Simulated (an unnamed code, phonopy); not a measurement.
# RbPt (hypothetical): pressure against volume, fitted and tested on a withheld row

System: RbPt (hypothetical), 1 Rb and 1 Pt in the cell, space group P-6m2. From the study “Grüneisen parameters and expansion of RbPt (hypothetical, P-6m2)”.

Method: DFT PBE, scalar-relativistic, plane waves, PAW (unnamed code). Settings shared by all rows: cutoff 420 eV. Imaginary modes appear at V/V0 = 0.97, 0.985, 1, 1.015, 1.03 and 1.05, so too few stable volumes remain for a free-energy fit. The q-mesh is coarse, so only a few wavevectors were solved. In a metal soft modes also hang on the k-mesh and the smearing, which were not converged here.

Results; the value marked ? is withheld:

```
volume (Å³/atom)  pressure (GPa)
          22.974           1.514
          23.329           0.715
          23.684           0.000
          24.039               ?
          24.395          -1.215
          24.868          -1.885
```

What pressure should the row at volume = 24.039 Å³/atom hold? Fit a suitable law to the other rows.

**Law.** The bulk modulus is B = −dP/d ln V, and it changes with volume, so the pressure is fitted as a parabola in u = ln(V/24.039). In symbols, P = c0 + c1 u + c2 u², with pressure in GPa.

**Fit.** Least squares on 5 rows gives c0 = -0.64321, c1 = -41.2606 and c2 = 138.781.

| volume (Å³/atom) | u | computed | fit | computed − fit |
| --- | --- | --- | --- | --- |
| 22.974 | -0.045314 | 1.514 | 1.5115 | 0.0025 |
| 23.329 | -0.02998 | 0.715 | 0.7185 | -0.0035 |
| 23.684 | -0.014878 | 0.000 | 0.0014 | -0.0014 |
| 24.395 | 0.014701 | -1.215 | -1.2198 | 0.0048 |
| 24.868 | 0.033904 | -1.885 | -1.8826 | -0.0024 |

At V = 24.039, where u = 0, the slope gives B = −dP/d ln V = 41.3 GPa. The fit crosses zero pressure at u = -0.0148, V = 23.68 Å³/atom.

**Prediction.** At volume = 24.039 Å³/atom, u = 0, so the law predicts -0.6432 GPa. The computed value is -0.644 GPa, 0.0008 below the prediction (0.1 % of it). The row lies between fitted rows, so this is an interpolation. The miss is smaller than the rms residual of the fit, 0.0031.

Wall times in the study that this comes from, which may hold more runs than are used here (unnamed code, PBE, RbPt, 2 atoms, cutoff 420 eV), all on 4 threads of Intel Xeon Platinum 8559C (Emerald Rapids), shared host:

| run | k-mesh | q-mesh | runs | wall time |
| --- | --- | --- | --- | --- |
| SCF | 6×6×4 | – | 1 | 1.6 s |
| cell relaxation | 15×15×8 | – | 8 | 3.3 to 15 s each |
| DFPT phonons | 15×15×8 | 3×3×2 | 6 | 2 to 2.1 min each |

[Logs are printed without paths, hosts, clocks, repeated set-up lines and the standing remarks that a program may print on its own settings, such as how far it seeks lower states.]

[Hosts, paths, dates, database ids (printed as entryN), source tags and the programs' standing remarks are cut or masked in the printed files.]

[A step with changed settings may run another functional than the one named; its input shows which.]
